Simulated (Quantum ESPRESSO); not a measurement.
# SrTiO3(001), SrO on both faces: a series in the number of cells, part 2 of 16

Aim: how the results for SrTiO3(001), SrO on both faces change with the number of cells.

Quantum ESPRESSO 7.5; plane-wave DFT, PBE, GBRV ultrasoft pseudopotentials.

So far. Step 2 (Relaxing cell and ions of the reference):  The last row is no step: it is a fresh SCF in the final cell with a new plane-wave basis, +0 meV from the row before. The relaxed cell has a = 3.937 Å (conventional setting).

### Step 3. Self-consistent run of the reference

A bulk run at that cell gives the reference energy and levels.

Contents of ref.bulk.in:

```
&control
  prefix = 'ref.bulk'
  outdir = './out'
  pseudo_dir = './pseudo'
  calculation = 'scf'
  tprnfor = .true.
/
&system
  ibrav = 0
  nat = 5
  ntyp = 3
  ecutwfc = 40
  ecutrho = 200
  occupations = 'smearing'
  smearing = 'fd'
  degauss = 0.002
  nbnd = 24
/
&electrons
  conv_thr = 1e-09
  mixing_beta = 0.4
  electron_maxstep = 120
/
ATOMIC_SPECIES
  Sr  87.6200  sr_pbe_v1.uspp.F.UPF
  O   15.9990  o_pbe_v1.2.uspp.F.UPF
  Ti  47.8670  ti_pbe_v1.4.uspp.F.UPF
CELL_PARAMETERS angstrom
  3.93683456500000 0.00000000000000 0.00000000000000
  0.00000000000000 3.93683456500000 0.00000000000000
  0.00000000000000 0.00000000000000 3.93683456500000
ATOMIC_POSITIONS crystal
  Sr  0.000000000000 0.000000000000 0.000000000000
  O   0.500000000000 0.500000000000 0.000000000000
  Ti  0.500000000000 0.500000000000 0.500000000000
  O   0.500000000000 0.000000000000 0.500000000000
  O   0.000000000000 0.500000000000 0.500000000000
K_POINTS automatic
  6 6 6 0 0 0
```

Started as:

```console
OMP_NUM_THREADS=1 mpirun -n 8 pw.x -nk 8 -in ref.bulk.in > ref.bulk.out
```

Log:

```text
[banner, memory and clock lines left out]
Program PWSCF v.7.5 starts
[citation notice left out]

[...]
Message from routine setup:
[...]
bravais-lattice index     =            0
     lattice parameter (alat)  =       7.4395  a.u.
     unit-cell volume          =     411.7543 (a.u.)^3
     number of atoms/cell      =            5
     number of atomic types    =            3
     number of electrons       =        40.00
     number of Kohn-Sham states=           24
     kinetic-energy cutoff     =      40.0000  Ry
     charge density cutoff     =     200.0000  Ry
     scf convergence threshold =      1.0E-09
     mixing beta               =       0.4000
     number of iterations used =            8  plain     mixing
     Exchange-correlation=  SLA  PW   PBX  PBC
                           (   1   4   3   4   0   0   0)

[...]
PseudoPot. # 1 for Sr read from file:
     ./pseudo/sr_pbe_v1.uspp.F.UPF
     Pseudo is Ultrasoft + core correction, Zval = 10.0
     Generated by new atomic code, or converted to UPF format
     Using radial grid of  883 points,  6 beta functions with:
                l(1) =   0
                l(2) =   0
                l(3) =   1
                l(4) =   1
                l(5) =   2
                l(6) =   2
     Q(r) pseudized with  6 coefficients,  rinner =    1.400   1.400   1.400
                                                       1.400   1.400

     PseudoPot. # 2 for O  read from file:
     ./pseudo/o_pbe_v1.2.uspp.F.UPF
     Pseudo is Ultrasoft + core correction, Zval =  6.0
     Generated by new atomic code, or converted to UPF format
     Using radial grid of  737 points,  5 beta functions with:
                l(1) =   0
                l(2) =   0
                l(3) =   1
                l(4) =   1
                l(5) =   2
     Q(r) pseudized with  8 coefficients,  rinner =    0.900   0.900   0.900
                                                       0.900   0.900

     PseudoPot. # 3 for Ti read from file:
     ./pseudo/ti_pbe_v1.4.uspp.F.UPF
     Pseudo is Ultrasoft + core correction, Zval = 12.0
     Generated by new atomic code, or converted to UPF format
     Using radial grid of  851 points,  6 beta functions with:
                l(1) =   0
                l(2) =   0
                l(3) =   1
                l(4) =   1
                l(5) =   2
                l(6) =   2
     Q(r) pseudized with  6 coefficients,  rinner =    1.000   1.000   1.000
                                                       1.000   1.000

     atomic species   valence    mass     pseudopotential
     Sr               10.00    87.62000     Sr( 1.00)
     O                 6.00    15.99900     O ( 1.00)
     Ti               12.00    47.86700     Ti( 1.00)

     48 Sym. Ops., with inversion, found

[...]
number of k points=    20  Fermi-Dirac smearing, width (Ry)=  0.0020
[...]
Dense  grid:    19597 G-vectors     FFT dimensions: (  36,  36,  36)

     Smooth grid:    13997 G-vectors     FFT dimensions: (  30,  30,  30)

     Check: negative core charge=   -0.000005

     Initial potential from superposition of free atoms

     starting charge      38.9663, renormalised to      40.0000

     negative rho (up, down):  6.331E-02 0.000E+00
     Starting wfcs are   35 randomized atomic wfcs

     per-process dynamical memory:    27.8 Mb

     Self-consistent Calculation

     iteration #  1     ecut=    40.00 Ry     beta= 0.40
     Davidson diagonalization with overlap
     ethr =  1.00E-02,  avg # of iterations =  1.9

     negative rho (up, down):  6.248E-02 0.000E+00

     total energy              =    -286.74909119 Ry
     estimated scf accuracy    <       0.96465184 Ry

     iteration #  2     ecut=    40.00 Ry     beta= 0.40
[...]
negative rho (up, down):  6.248E-02 0.000E+00

[...]
total energy              =    -286.81444356 Ry
     estimated scf accuracy    <       0.96973151 Ry

     iteration #  3     ecut=    40.00 Ry     beta= 0.40
[...]
negative rho (up, down):  6.320E-02 0.000E+00

[...]
total energy              =    -287.01004010 Ry
     estimated scf accuracy    <       0.06622375 Ry

     iteration #  4     ecut=    40.00 Ry     beta= 0.40
[...]
negative rho (up, down):  6.425E-02 0.000E+00

[...]
total energy              =    -287.01052667 Ry
     estimated scf accuracy    <       0.01308965 Ry

     iteration #  5     ecut=    40.00 Ry     beta= 0.40
[...]
negative rho (up, down):  6.446E-02 0.000E+00

[...]
total energy              =    -287.01330318 Ry
     estimated scf accuracy    <       0.00217818 Ry

     iteration #  6     ecut=    40.00 Ry     beta= 0.40
[...]
negative rho (up, down):  6.450E-02 0.000E+00

[...]
total energy              =    -287.01380414 Ry
     estimated scf accuracy    <       0.00011810 Ry

[...]
iteration #  9     ecut=    40.00 Ry     beta= 0.40
[...]
negative rho (up, down):  6.437E-02 0.000E+00

[...]
total energy              =    -287.01381022 Ry
     estimated scf accuracy    <       0.00000042 Ry

     iteration # 10     ecut=    40.00 Ry     beta= 0.40
[...]
negative rho (up, down):  6.436E-02 0.000E+00

[...]
total energy              =    -287.01381031 Ry
     estimated scf accuracy    <       0.00000004 Ry

     iteration # 11     ecut=    40.00 Ry     beta= 0.40
[...]
negative rho (up, down):  6.436E-02 0.000E+00

[...]
total energy              =    -287.01381032 Ry
     estimated scf accuracy    <          4.2E-09 Ry

     iteration # 12     ecut=    40.00 Ry     beta= 0.40
[...]
negative rho (up, down):  6.436E-02 0.000E+00

[...]
End of self-consistent calculation

          k = 0.0000 0.0000 0.0000 (  1791 PWs)   bands (ev):

   -46.7903 -23.0751 -23.0380 -23.0380 -23.0380  -7.5746  -6.6056  -6.6056
    -5.0622  -5.0622  -5.0622   6.9251   6.9251   6.9251   8.5885   8.5885
     8.5885   9.3592   9.3592   9.3592  11.5622  11.5622  11.5622  13.9058

          k = 0.0000 0.0000 0.1667 (  1779 PWs)   bands (ev):

   -46.7901 -23.1136 -23.0373 -23.0373 -23.0094  -7.5909  -6.6066  -6.5965
    -5.0515  -5.0515  -4.8938   6.5855   6.9134   6.9134   8.2623   8.2623
     8.3715   8.6266   9.2152   9.2152  11.5995  12.1102  12.1102  13.9095

[...]
the Fermi energy is    10.6016 ev

!    total energy              =    -287.01381032 Ry
     estimated scf accuracy    <          6.1E-11 Ry
     smearing contrib. (-TS)   =      -0.00000000 Ry
     internal energy E=F+TS    =    -287.01381032 Ry

     The total energy is F=E-TS. E is the sum of the following terms:
     one-electron contribution =     -79.38406703 Ry
     hartree contribution      =      61.57574726 Ry
     xc contribution           =     -58.41709667 Ry
     ewald contribution        =    -210.78839388 Ry

     convergence has been achieved in  12 iterations

     negative rho (up, down):  6.436E-02 0.000E+00

     Forces acting on atoms (cartesian axes, Ry/au):

     atom    1 type  1   force =     0.00000000    0.00000000    0.00000000
     atom    2 type  2   force =     0.00000000    0.00000000    0.00000000
     atom    3 type  3   force =     0.00000000    0.00000000    0.00000000
     atom    4 type  2   force =     0.00000000    0.00000000    0.00000000
     atom    5 type  2   force =     0.00000000    0.00000000    0.00000000

     Total force =     0.000000     Total SCF correction =     0.000000

[...]
```

Run time: 6.3 s. Hardware: 8 MPI ranks of Arm Neoverse N1, shared host; peak memory 0.51 GiB.

Read from the output:

| Property | Result |
| --- | --- |
| free energy | -3905.0218 eV |
| valence top, on the run's zero | 9.722 eV |
| conduction bottom, on the run's zero | 11.56 eV |
| gap by band count | 1.840 eV |

(Part 2 of 16 ends here.)

[Logs are printed without paths, hosts, clocks, repeated set-up lines and the standing remarks that a program may print on its own settings, such as how far it seeks lower states.]

[Hosts, paths, dates, database ids (printed as entryN), source tags and the programs' standing remarks are cut or masked in the printed files.]

[Maps of the electrostatic potential energy from the unnamed code leave out the sawtooth potential of an applied field or a dipole correction, so their vacuum need not be flat; planar profiles and work functions include it.]
